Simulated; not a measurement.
# Racah parameters and the spherical-atom test for the screened Os d interactions of cubic RbOsF₃

Many-body calculations for a d shell often build the whole interaction matrix from three numbers, as if the ion were a free atom. In a crystal this is an assumption. We test it on the Os d shell of RbOsF₃, a model compound in the ideal cubic perovskite structure, not necessarily a known phase. Three elements of the screened interaction fix the three numbers, and other elements test them.

## From the interaction to three integrals

For real orbitals m and m′ and a screened interaction W, the direct and exchange elements are

U(m,m′) = ∫∫ m(1)² W(1,2) m′(2)² d³r₁ d³r₂

J(m,m′) = ∫∫ m(1)m′(1) W(1,2) m(2)m′(2) d³r₁ d³r₂

The first approximation is that W depends only on |r₁ − r₂|. It can then be expanded in Legendre polynomials of the angle ω between r₁ and r₂:

W = Σₖ wₖ(r₁,r₂) Pₖ(cos ω)

For the bare Coulomb interaction, wₖ is e²/(4πε₀) times r_<ᵏ/r_>ᵏ⁺¹. The second approximation is that all five orbitals share one radial function R(r). The radial integrals are then

Fᵏ = ∫∫ R(r₁)² R(r₂)² wₖ(r₁,r₂) r₁² r₂² dr₁ dr₂

We normalise the angular functions so that their squares average to one over the unit sphere:

xy: √15 xy, and likewise for xz and yz

x²−y²: (√15/2)(x² − y²)

z²: (√5/2)(2z² − x² − y²)

A product ρ of two of them is a quartic polynomial, with parts ρ₀, ρ₂ and ρ₄ of angular momentum 0, 2 and 4. The addition theorem gives its self-interaction as

Σₖ Fᵏ ⟨ρₖ²⟩/(2k + 1), k = 0, 2, 4

where ⟨…⟩ is the average over the sphere. Writing ρ = ρ₄ + r²ρ₂ + r⁴ρ₀ and applying the Laplacian gives

ρ₂ = (Δρ − 20r²ρ₀)/14

The averages follow from

⟨x²ᵃy²ᵇz²ᶜ⟩ = (2a−1)!!(2b−1)!!(2c−1)!!/(2a+2b+2c+1)!!

## Exchange elements

Different orbitals are orthogonal, so ρ₀ = 0. The total averages are

(x²−y²,xy): ⟨ρ²⟩ = (225/4)(15 − 18 + 15)/945 = 5/7

(z²,xz): ⟨ρ²⟩ = (75/4)(60 + 15 + 3 − 36 − 12 + 6)/945 = 5/7

(xy,xz): ⟨ρ²⟩ = 225 × 3/945 = 5/7

(x²−y²,xz): ⟨ρ²⟩ = (225/4)(15 − 6 + 3)/945 = 5/7

(z²,xy): ⟨ρ²⟩ = (75/4)(12 + 15 + 15 − 12 − 12 + 18)/945 = 5/7

The pairs differ only in ρ₂. With ⟨x²y²⟩ = 1/15,

(x²−y²,xy): ρ₂ = 0, ⟨ρ₂²⟩ = 0

(z²,xz): ρ₂ = (5√3/7)xz, ⟨ρ₂²⟩ = 5/49

(xy,xz): ρ₂ = (15/7)yz, ⟨ρ₂²⟩ = 15/49

(x²−y²,xz): ρ₂ = (15/7)xz, ⟨ρ₂²⟩ = 15/49

(z²,xy): ρ₂ = −(10√3/7)xy, ⟨ρ₂²⟩ = 20/49

Each entry is 5n/49 with n = 0, 1, 3, 3, 4, and ⟨ρ₄²⟩ = 5/7 − 5n/49. Hence

J = nF²/49 + (35 − 5n)F⁴/441 = nB + C

B = F²/49 − 5F⁴/441, C = 35F⁴/441

A rotation by 45° about z turns xy into x²−y², so J(z²,x²−y²) is also 4B + C. The remaining pairs follow by permuting the axes.

## Direct elements

For xy with itself, ρ = 15x²y², ρ₀ = 1 and ρ₂ = (5/7)(r² − 3z²). The averages are ⟨ρ²⟩ = 15/7, ⟨ρ₂²⟩ = 20/49 and ⟨ρ₄²⟩ = 15/7 − 1 − 20/49 = 36/49. With A = F⁰ − F⁴/9,

U(m,m) = F⁰ + 4F²/49 + 36F⁴/441 = A + 4B + 3C

This holds for every real d orbital. Such an orbital is a traceless symmetric matrix Q contracted with two position vectors, and U(m,m) is a rotational invariant of fourth degree in Q. The only one is a multiple of (tr Q²)², which normalisation fixes.

Applying this to (m ± m′)/√2 and averaging over the two signs gives

U(m,m) = ¼[2U(m,m) + 2U(m,m′) + 4J(m,m′)]

U(m,m′) = U(m,m) − 2J(m,m′)

Over the ten pairs, n sums to 25, so the mean exchange is (5/2)B + C. Inverting the definitions gives F⁴ = 441C/35 and F² = 49B + 7C, and the Slater-averaged Hund coupling is 7/5 of that mean:

J_S = (F² + F⁴)/14 = (7/2)B + (7/5)C

## The Os d shell

The inputs come from constrained RPA on a non-magnetic PBE calculation, with a model that contains d orbitals only.

| quantity | symbol | value | unit | origin |
| --- | --- | --- | --- | --- |
| exchange element between x²−y² and xy | J(x^2-y^2,xy) | 0.243 | eV | computed [1] |
| exchange element between z² and xy | J(z^2,xy) | 0.381 | eV | computed [1] |
| direct element within one t₂g orbital | U(xy,xy) | 5.084 | eV | computed [1] |
| bare direct element within a t₂g orbital, a measure of its compactness | V(xy,xy) | 13.37 | eV | computed [1] |
| the same within an e_g orbital | V(z^2,z^2) | 12.03 | eV | computed [1] |

[1] Computed: unnamed code, constrained RPA on PBE, plane waves, PAW.

The two exchange elements give C and B:

C = J(x²−y²,xy) = 0.243 eV

B = [J(z²,xy) − J(x²−y²,xy)]/4 = (0.381 − 0.243)/4 eV = 0.0345 eV

The direct element within xy gives A:

A = U(xy,xy) − 4B − 3C = (5.084 − 4 × 0.0345 − 3 × 0.243) eV = 4.217 eV

The Slater integrals follow:

F⁴ = 441 × 0.243/35 eV = 3.06 eV

F² = (49 × 0.0345 + 7 × 0.243) eV = 3.39 eV

F⁰ = A + F⁴/9 = (4.217 + 3.06/9) eV = 4.56 eV

F⁴/F² = 3.06/3.39 = 0.903

J_S = (3.39 + 3.06)/14 eV = 0.461 eV

The elements predicted for the test are

J(xy,xz) = 3B + C = (3 × 0.0345 + 0.243) eV = 0.347 eV

J(z²,x²−y²) = 4B + C = (4 × 0.0345 + 0.243) eV = 0.381 eV

U(xy,xz) = U(xy,xy) − 2J(xy,xz) = (5.084 − 2 × 0.347) eV = 4.390 eV

U(z²,z²) = A + 4B + 3C = (4.217 + 4 × 0.0345 + 3 × 0.243) eV = 5.084 eV

The last line returns the input, because a spherical atom has one U for all five orbitals. Both exchange inputs couple an e_g to a t₂g orbital. Cubic symmetry alone ties the four distinct elements of that kind to two numbers, so only elements within t₂g or within e_g test the exchange relations.

| quantity | estimate | reference | unit | estimate less reference |
| --- | --- | --- | --- | --- |
| exchange between t₂g orbitals | 0.347 | 0.380 (a) | eV | −0.033 (−8.7 %) |
| exchange between e_g orbitals | 0.381 | 0.395 (a) | eV | −0.014 (−3.5 %) |
| direct element between t₂g orbitals | 4.390 | 4.269 (a) | eV | +0.12 (+2.8 %) |
| direct element within an e_g orbital | 5.084 | 4.471 (a) | eV | +0.613 (+13.7 %) |

(a) Full calculation, as in [1].

## What the comparison shows

The reference is the same constrained RPA calculation, so the test concerns the spherical form and not the accuracy of the interaction itself.

The clearest failure is the e_g direct element, overestimated by 0.613 eV, more than J_S. The bare elements show where it starts: before any screening, the e_g value lies about 1.3 eV, or 10 %, below the t₂g value. The e_g orbitals point at the fluorine ions, mix more with them and, in a d-only model, carry larger tails there. Screening leaves about 38 % of the bare t₂g element and 37 % of the e_g one, so the relative gap grows only to about 12 %. Most of the gap is thus already in the orbitals, and the main fault is to give both groups the same radial function and atomic shape.

The exchange within t₂g is underestimated by 8.7 %, the sign expected if t₂g orbitals are more compact. By the same argument the e_g exchange should be overestimated, yet it is underestimated by 3.5 %. Orbital spread alone cannot explain this. Non-spherical orbital shapes and a screening that depends on more than distance are possible causes, but these numbers do not separate them.

In the direct element between t₂g orbitals, about 0.07 eV of the 0.12 eV miss is the exchange error counted twice. The remaining 0.05 eV or so is a failure of U(m,m′) = U(m,m) − 2J(m,m′) itself.

B suffers most, being a small difference. In a spherical atom J(z²,x²−y²) − J(xy,xz) is also B, but the full elements give 0.395 − 0.380 = 0.015 eV, less than half of 0.0345 eV. The ratio F⁴/F² inherits this doubt. It is also well above the rough 0.6 to 0.7 of free-atom d shells. Part of this rise is expected from screening, which weakens F² more than F⁴. These Slater integrals are fit parameters rather than properties of an Os ion.

The Os d shell thus obeys the exchange relations to within 9 %, but not the rule of a single U. A five-orbital model should keep the full cubic matrix. Within it, Kanamori's J of the t₂g orbitals is 0.380 eV. A t₂g-only model needs a new constrained RPA calculation, because transitions that involve e_g states then belong to the screening.

## Range of validity

The relations need a common radial function and an interaction that depends only on distance across the d shell. They work best for compact shells that mix weakly with their neighbours. As covalency grows, the cubic matrix with separate t₂g and e_g elements takes over; if the octahedron distorts, the elements within each group split as well.

Temperature does not enter the formulas and acts mainly through the lattice. Doping and reduced size change the screening, so the elements must be computed afresh; the relations should hold about as well as here if the change is nearly isotropic at the Os site and leaves the orbitals much as they are. The ratio of interaction to bandwidth does not limit them, since they concern matrix elements and not the many-electron state.

Measured cost of this study's runs, whether or not they are used above (PBE, RbOsF3, 5 atoms, k-mesh 6×6×6, cutoff 420 eV), all on 4 threads of Arm Neoverse V2, shared host:

| run | screening k-mesh | wall time |
| --- | --- | --- |
| cell relaxation | – | 3.8 s |
| SCF and constrained RPA | 4×4×4 | 66 s |
